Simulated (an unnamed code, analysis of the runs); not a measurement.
# Scatterers in a linear Fe chain, part 5 of 5

Which defect blocks the current most, and in which spin?

unnamed code; DFT PBEsol, plane waves, PAW; relaxation of a chain's period (the session's first sound run).

So far, conductance of the junction (G₀): step 5 (the open system, 13 atoms) 0.913.

## Step 9: Transmission between the leads, 15 atoms

This step: DFT PBEsol, plane waves, PAW; transmission of a junction in a chain (unnamed code).

The transmission is computed for this geometry in the same way.

Input file input.yaml:

```yaml
crystal:
  lattice:
    - [7.5, 0.0, 0.0]
    - [0.0, 7.5, 0.0]
    - [0.0, 0.0, 28.9019369149]
  atoms:
    - { symbol: Fe, position: [0.5, 0.5, 0.0], spin: 2.91 }
    - { symbol: Fe, position: [0.5, 0.5, 0.0769230798], spin: 2.91 }
    - { symbol: Fe, position: [0.5, 0.5, 0.1538461596], spin: 2.91 }
    - { symbol: Fe, position: [0.5, 0.5, 0.2307692394], spin: 2.91 }
    - { symbol: Fe, position: [0.5, 0.4649324, 0.4847078603], spin: 2.91 }
    - { symbol: Fe, position: [0.5, 0.7414897333, 0.5058510799], spin: 2.91 }
    - { symbol: Fe, position: [0.5, 0.5120698667, 0.5607131815], spin: 2.91 }
    - { symbol: Fe, position: [0.5, 0.6162478667, 0.6349119803], spin: 2.91 }
    - { symbol: Fe, position: [0.5, 0.3039592, 0.6160028669], spin: 2.91 }
    - { symbol: Fe, position: [0.5, 0.4066964, 0.6886242627], spin: 2.91 }
    - { symbol: Fe, position: [0.5, 0.5, 0.7692307635], spin: 2.91 }
    - { symbol: Fe, position: [0.5, 0.5, 0.8461538433], spin: 2.91 }
    - { symbol: Fe, position: [0.5, 0.5, 0.9230769231], spin: 2.91 }
    - { symbol: C, position: [0.5, 0.7572157333, 0.5709968868] }
    - { symbol: O, position: [0.5, 0.8575454667, 0.6061258127], spin: 0.3 }
magnetization:
  spin_polarized: true
kpoints:
  mp_grid: { grid: [1, 1, 5] }
scf:
  occupations: { method: fermi_dirac, width: 0.05 }
hamiltonian:
  xc: pbesol
output:
  transmission:
    e_range: [-2, 2]
    de: 0.035
    kmesh: [1, 1]
    reduced_basis: true
    leads: [[12, 0]]
  dos: { projected: true, e_range: [-4, 3] }
  write_potential: true
  write_density: true
  volumetric_format: npy
```

Launch:

```
$ dft run input.yaml --threads 4 --pin off --max-ram 8192MiB --backend cpu --events-out ev --progress --plain --runs-dir out
```

Numbers of over 12 decimals in the logs are rounded to 6 here.

Log:

```text
[...]
Crystal: 15 atoms, lattice volume = 1625.734 Å³
Basis set: ecut = 420 eV, 31777 PW (Γ)
Bands: 154, of which v1, the nominal top of the filled ones, is band 109 counted from 1 (108 counted from 0)
Symmetry: 2 space group operations
[...]
k-points: 3 of 5 (time reversal used)
[...]
Starting moments: Σ|m| = 38.13 μB on 14 of 15 sites
[...]
SCF iter   1: F=—  HF=-58587.776055 eV  |F-HF|=—  |Δ(HF+E_count)|=         —  Δρ=2.72e-2 (↑2.72e-2 ↓2.58e-2)  dr2=3.97e1  dr2_m=6.78e0  M=40.476 μB ∫|m|=41.512 μB  β_m=0.30  ethr=3.10e-3  ⟨swp⟩=7.5  Hψ=4277  notcnv=0  defer=44
[...]
SCF iter  42: F=-58598.710723 eV  HF=-58598.710723 eV  |F-HF|=2.18e-8  |Δ(HF+E_count)|=   1.99e-9  Δρ=9.24e-7 (↑3.40e-7 ↓9.24e-7)  dr2=2.61e-8  dr2_m=3.31e-9  M=39.978 μB ∫|m|=41.629 μB  ethr=2.42e-11  ⟨swp⟩=13.2  Hψ=4029  notcnv=0
SCF 1 converged in 42 iterations: F = -58598.710723 eV  dr2 = 2.61e-8
[...]
transmission: 72 of 432 steps passed
transmission: 108 of 432 steps passed
[...]
transmission: 432 of 432 steps passed
[...]
SCF converged after 42 iterations
Magnetization: 39.9779 μB (128.9889 up, 89.0111 down)
Absolute magnetization: 41.6344 μB (∫|ρ↑−ρ↓|, with the PAW one-centre terms)
[...]
Per-site moments (μB) at R_I (Å): [(2.943961, 0.917081), (2.903695, 0.917081), (2.906783, 0.917081), (3.053090, 0.917081), (2.746592, 0.891958), (2.374774, 0.778194), (1.960961, 0.768266), (2.470452, 0.821622), (2.779831, 0.921430), (2.658173, 0.911238), (2.945704, 0.917081), (2.931497, 0.917081), (2.886001, 0.917081), (-0.072055, 0.521293), (-0.062351, 0.521293)]
Free energy (F): -58598.710723 eV
[...]
Internal energy: -58598.534300 eV  (E = F + TS)
E sigma→0 (E₀):  -58598.622512 eV
Entropy (-TS):   -0.176422 eV (-11.761 meV/atom)
Fermi energy:    -1.702261 eV
[...]
--- Band table (eV; the first three rows and the last of 6) ---
  k-point 0 ↑: bands = [... 105 lower, -3.6789, -3.6785, -3.6148, -3.4868, -3.4785, -3.4271, -3.2997, -3.2553, ... 41 higher]
  k-point 1 ↑: bands = [... 105 lower, -3.6789, -3.6785, -3.6148, -3.4869, -3.4780, -3.4271, -3.2997, -3.2553, ... 41 higher]
  k-point 2 ↑: bands = [... 105 lower, -3.6789, -3.6787, -3.6147, -3.4870, -3.4773, -3.4271, -3.2996, -3.2553, ... 41 higher]
  k-point 2 ↓: bands = [... 105 lower, -0.9746, -0.9431, -0.8999, -0.8535, -0.8210, -0.7830, -0.7484, -0.6999, ... 41 higher]
--- Transmission ---
  basis      : 497 plane waves across, 36 finite elements along
  points     : 1, standing for a mesh of 1 x 1
  unconverged: the k-mesh may be too coarse, since an axis without vacuum has one point: set a kmesh with more there, and mesh_tolerance
[...]
filled         : 0.8 meV under the level at which it is neutral
    channels       : 1.000000e0 up, 5.000000e0 down
[...]
junction   : crystal 0 to crystal 0, 0.41 to 27.09 Å
    transmission   : 1.571014e-3 up, 3.435921e-4 down
[...]
conductance    : 1.3808e11 S/m² at 300 K (1.3451e11 on every other energy)
[...]
resistance     : 7.2324e0 Ω µm² beyond half of each lead's own
```

It took 4.1 min on 4 threads of Arm Neoverse V2, shared host; peak memory 4.9 GiB.

This step gave:

```
energy at zero smearing                                       : -58598.6225 eV
total moment                                                  : 39.98 μB
absolute moment                                               : 41.63 μB
transmission at the energy nearest the Fermi level, spin up   : 0.001571
transmission at the energy nearest the Fermi level, spin down : 3.44e-4
step of the lead's Hamiltonian                                : 32.7 meV
conductance of the junction                                   : 0.001002 G₀
```

Transmission against energy, zero at the Fermi level:

```csv
energy (eV),spin up,spin down
-2.000,1.1e-5,7.4e-6
-1.895,0.00183,9.1e-6
-1.790,2.1e-4,1.3e-5
-1.685,1.1e-4,2.6e-5
-1.615,1.5e-4,6.3e-5
-1.510,1.1e-4,4.7e-8
-1.405,6.4e-5,8.3e-5
-1.300,2.5e-4,4.1e-5
-1.195,2.1e-4,3.5e-5
-1.090,1.7e-5,4.1e-4
-0.985,3.8e-5,8.6e-5
-0.915,4.9e-5,5.4e-5
-0.810,9.6e-5,1.7e-5
-0.705,1.1e-4,2.8e-5
-0.600,0.00331,1.3e-4
-0.565,0.0136,2.7e-4
-0.495,6.6e-4,0.00336
-0.390,6.5e-5,1.8e-4
-0.285,5.9e-4,0.00211
-0.215,0.0104,2.8e-4
-0.110,0.00216,2.0e-4
-0.005,0.00157,3.4e-4
0.100,0.00156,6.5e-4
0.205,0.00177,3.3e-4
0.310,0.00217,8.0e-4
0.415,0.00278,0.00197
0.485,0.00335,0.00369
0.590,0.00452,0.0123
0.695,0.00608,0.00638
0.800,0.00777,0.00965
0.870,0.00834,0.00262
0.905,0.00819,0.00352
1.010,0.00519,0.00457
1.115,8.1e-4,0.00336
1.185,1.1e-4,0.00189
1.290,0.00746,0.00506
1.395,0.0372,0.0123
1.465,0.0685,0.00394
1.500,0.0668,0.00318
1.605,0.0310,0.00361
1.710,0.0130,0.0701
1.745,0.00977,0.364
1.815,0.00525,0.0248
1.885,0.00277,0.0176
```

The open channels of the lead by energy, zero at the Fermi level:

```csv
energy (eV),spin up,spin down
-2.000,4,1
-1.790,4,1
-1.615,4,1
-1.405,4,1
-1.195,4,3
-0.985,4,3
-0.810,1,3
-0.600,1,4
-0.390,1,4
-0.215,1,4
-0.005,1,5
0.205,1,6
0.415,1,6
0.590,1,6
0.800,1,5
1.010,1,4
1.185,1,4
1.395,2,4
1.605,3,4
1.815,3,4
```

Projected DOS an atom over height of the atomic layer and energy from the Fermi level. Layers: Fe Fe Fe Fe Fe Fe FeC FeO Fe Fe Fe Fe Fe (hydrogen named only where alone); broadened by a Gaussian of 0.15 eV, since few k-points sample the long cell.

Ten even steps from '_' (0.17 states/eV) to '@' (4.86 states/eV), each cell a mean:
```
__..::..--::::::++++....__
....--::++++::--++==::::::
----++--::++::::==--::====
======++..--____....====++
++++==%%....______..##==++
++==--**::..____..::++==--
--==::++--....__::::==----
..::::--++--::..::::::::::
==::----==--....::::----::
======::::::::::==**--====
==**++::------::++**--++++
::====::==**==::==++----==
....::::==**::::--==....::
--__::--==--__::==----::..
::..::----::__::--::::::..
--++====++--..::::------++
++##**++**++..::==++++**##
##****%%----..::--==%%****
##**++@@::--__..::::%%**++
========::==..::::::======
......__....__......__....
________________....______
```
Columns: height of the atomic layer (Å) from 0 to 26.7 (not evenly spaced); rows upwards: energy from the Fermi level (eV) from -3.98 to 1.47.

Site moment by atom:

```csv
atom,site moment (μB)
Fe1,2.94
Fe2,2.90
Fe3,2.91
Fe4,3.05
Fe5,2.75
Fe6,2.37
Fe7,1.96
Fe8,2.47
Fe9,2.78
Fe10,2.66
Fe11,2.95
Fe12,2.93
Fe13,2.89
C14,-0.07
O15,-0.06
```

The conductance is 0.00100 G₀, with 1 spin-up and 5 spin-down channels open in the lead. At its weakest place the cell's atoms lie 7.34 Å apart, against 2.22 Å in the perfect wire: the wire is cut there, and this is tunnelling through vacuum. The lead's Hamiltonian steps by 32.7 meV, which the program calls too much for a lead. The largest term of the program's error estimate is 18 %.

## Step 10: Landauer integrals, 15 atoms

This step: Landauer integrals over the computed T(E), interpolated linearly between its energies (analysis of the runs above).

Numbers from this step:

| Item | Value |
| --- | --- |
| conductance at 300 K, interpolated from T(E) | 0.001006 G₀ |
| thermopower at 300 K | 1.309 μV/K |
| Lorenz number over L0 | 1.132 |
| spin polarisation of the transmission | 62.52 % |

T(E) held rigid; rough near sharp steps of T(E). Conductance at 300 K against shift of the leads' level:

```csv
shift of the leads' level (eV),conductance at 300 K (G₀)
-1.65,1.7e-4
-1.55,0.00107
-1.45,1.8e-4
-1.30,1.5e-4
-1.20,1.4e-4
-1.10,1.1e-4
-0.65,8.1e-4
-0.55,0.00302
-0.45,9.4e-4
-0.35,3.9e-4
-0.25,0.00268
-0.15,0.00205
-0.05,0.00106
0.05,0.00104
0.15,0.00102
0.25,0.00124
0.35,0.00182
0.45,0.00307
0.55,0.00610
0.65,0.00768
0.75,0.00619
0.85,0.00595
0.95,0.00549
1.05,0.00381
1.15,0.00182
1.25,0.00642
1.35,0.0270
1.45,0.0318
1.55,0.0262
1.65,0.0259
```

T(E) held rigid; rough near sharp steps of T(E). Thermopower at 300 K against shift of the leads' level:

```csv
shift of the leads' level (eV),thermopower at 300 K (μV/K)
-1.65,-169
-1.55,-9.45
-1.50,122
-1.35,-33.7
-1.30,-41.7
-1.20,50.6
-1.15,23.4
-0.70,-229
-0.60,-81.6
-0.55,18.3
-0.45,119
-0.40,102
-0.30,-138
-0.25,-56.1
-0.15,63.0
-0.05,21.9
0.00,1.31
0.10,2.15
0.15,-2.13
0.25,-23.3
0.30,-29.1
0.40,-39.5
0.45,-46.6
0.55,-41.8
0.65,11.7
0.70,17.8
0.80,2.98
0.85,10.7
0.95,11.5
1.00,25.5
1.10,54.4
1.20,-138
1.25,-168
1.35,-24.7
1.40,-12.6
1.50,13.4
1.55,28.6
1.65,-84.6
```

The two levels move by half the bias each and T(E) is held rigid. Table of current from the zero-bias T(E) by bias:

```csv
bias (V),current from the zero-bias T(E) (μA)
0.000,0
0.100,0.00791
0.200,0.0165
0.300,0.0268
0.400,0.0409
0.500,0.0572
0.600,0.0700
0.700,0.0791
0.800,0.0884
0.900,0.101
1.000,0.121
1.100,0.150
1.200,0.188
1.300,0.225
1.400,0.254
1.500,0.279
1.600,0.304
1.700,0.328
1.800,0.351
1.900,0.373
2.000,0.394
```

The thermopower is 1.31 μV/K. The Lorenz ratio is 1.13, where the Wiedemann-Franz law gives 1. Moving the level by up to 0.1 eV either way gives -3.7 to 52 μV/K.

## Step 11: A repeat with changed settings

This step: DFT PBEsol, plane waves, PAW; transmission of a junction in a chain; changed: scf.n_extra_bands = 8, scf.mixing.preconditioner = "resta" (unnamed code).

System of this step: linear Fe chain, two Fe replaced by Ta, 2 periods apart. The cell holds 13 atoms: 11 Fe and 2 Ta. Cell: a = 7.500 Å, b = 7.500 Å, c = 30.270 Å, α = 90.0°, β = 90.0°, γ = 90.0°. Regions: held atoms, 8 atoms (8 Fe); free atoms, 5 atoms (3 Fe and 2 Ta). Vacuum lies along a and b. The structure's axis is c.

The atoms of the transmission run (two Fe replaced by Ta, 2 periods apart) are kept and the input is varied, to see whether the result depends on it. The ELF is not written this time.

input.yaml, the sections that differ from step 9:

```yaml
crystal:
  lattice:
    - [7.5, 0.0, 0.0]
    - [0.0, 7.5, 0.0]
    - [0.0, 0.0, 30.2699369149]
  atoms:
    - { symbol: Fe, position: [0.5, 0.5, 0.0], spin: 2.91 }
    - { symbol: Fe, position: [0.5, 0.5, 0.073446665], spin: 2.91 }
    - { symbol: Fe, position: [0.5, 0.5, 0.14689333], spin: 2.91 }
    - { symbol: Fe, position: [0.5, 0.5, 0.220339995], spin: 2.91 }
    - { symbol: Fe, position: [0.5, 0.5, 0.3119393798], spin: 1.04 }
    - { symbol: Ta, position: [0.5, 0.5, 0.3751188693], spin: -0.41 }
    - { symbol: Fe, position: [0.5, 0.5, 0.4632766675], spin: 2.74 }
    - { symbol: Ta, position: [0.5, 0.5, 0.5514344656], spin: -0.41 }
    - { symbol: Fe, position: [0.5, 0.5, 0.6146139552], spin: 1.04 }
    - { symbol: Fe, position: [0.5, 0.5, 0.70621334], spin: 2.91 }
    - { symbol: Fe, position: [0.5, 0.5, 0.779660005], spin: 2.91 }
    - { symbol: Fe, position: [0.5, 0.5, 0.85310667], spin: 2.91 }
    - { symbol: Fe, position: [0.5, 0.5, 0.926553335], spin: 2.91 }
kpoints:
  mp_grid: { grid: [1, 1, 4] }
scf:
  occupations: { method: fermi_dirac, width: 0.05 }
  n_extra_bands: 8
  mixing: { preconditioner: resta }
# magnetization, hamiltonian, output: as in step 9
```

Log:

```text
Error: inconsistent input (scf.n_extra_bands): n_bands = 109 cannot host the net starting moment |Σ_I m_I| = 27.2800 μB: with N_el = 202 the majority spin channel must hold (N_el + |M|)/2 = 114.6400 electrons at no more than one per band — at least 115 bands (109 bands cap the reachable moment at 2·n_bands − N_el = 16.0000 μB); raise scf.n_extra_bands until at least 115 bands are solved (omitted, it auto-derives to 139) or lower the seeds (crystal.atoms[].spin / magnetization.per_species / magnetization.initial_magnetization)
```

Wall time 0.12 s (4 threads); peak memory 0.11 GiB.

The program refused the input before any cycle.

The program's message: “Error: inconsistent input (scf.n_extra_bands): n_bands = 109 cannot host the net starting moment |Σ_I m_I| = 27.2800 μB: with N_el = 202 the majority spin channel must hold (N_el + |M|)/2 = 114.6400 e …”

## Step 12: Outcome

| Property | Result |
| --- | --- |
| conductance of the perfect wire | 3.00 G₀ |
| conductance, two Fe replaced by Ta, 2 periods apart | 0.913 G₀ |
| thermopower, two Fe replaced by Ta, 2 periods apart | -1.14 μV/K |
| conductance, CO placed at the side, top site | 0.00100 G₀ |
| thermopower, CO placed at the side, top site | 1.31 μV/K |
| spin polarisation of T at the Fermi level, CO placed at the side, top site | 62.5 % |

**Reading.** The lowest conductance comes with CO placed at the side, top site (0.00100 G₀) and the highest with two Fe replaced by Ta, 2 periods apart (0.913 G₀). With two Fe replaced by Ta, 2 periods apart, 30 % of the conductance of that run's own lead (3.00 G₀) is left. A plain interpolation of the computed T(E) gives 0.875 G₀ for that run; the program's 0.913 G₀ comes from its own average, which also places band edges between the computed energies. Transport is coherent and elastic here: the atoms are frozen, so scattering by vibrations plays no part. With CO placed at the side, top site the wire is cut, so that conductance is tunnelling through vacuum and no measure of the defect's scattering. The free region is short: held atoms still bear up to 1.1 eV/Å after a relaxation. Spin-orbit coupling is left out, which matters for the bands of heavy atoms. No search over magnetic orders was made; another may lie lower. In 2 runs the program finds the step of the lead's Hamiltonian too large, so longer leads may change the transmission. The box is narrow for bonds this long, so the chain feels its sideways images. One term of the program's error estimate for a conductance, of a junction or of the perfect wire, reaches 18 % in this session. For the perfect chain only parallel moments were started; its antiparallel and spiral orders were not tested. The program marked the mesh across the current as unconverged: one point across may be too few, as where atoms come near their images or a face has no vacuum. The lead's cell of one atom keeps the chain straight and evenly spaced; a zigzag or dimerised form may lie lower. A relaxation stopped at its step or time limit before it met its force limit, and the later steps went on from its last geometry, which is not a minimum.

[Logs are printed without paths, hosts, clocks, repeated set-up lines and the standing remarks that a program may print on its own settings, such as how far it seeks lower states.]

[Hosts, paths, dates, database ids (printed as entryN), source tags and the programs' standing remarks are cut or masked in the printed files.]
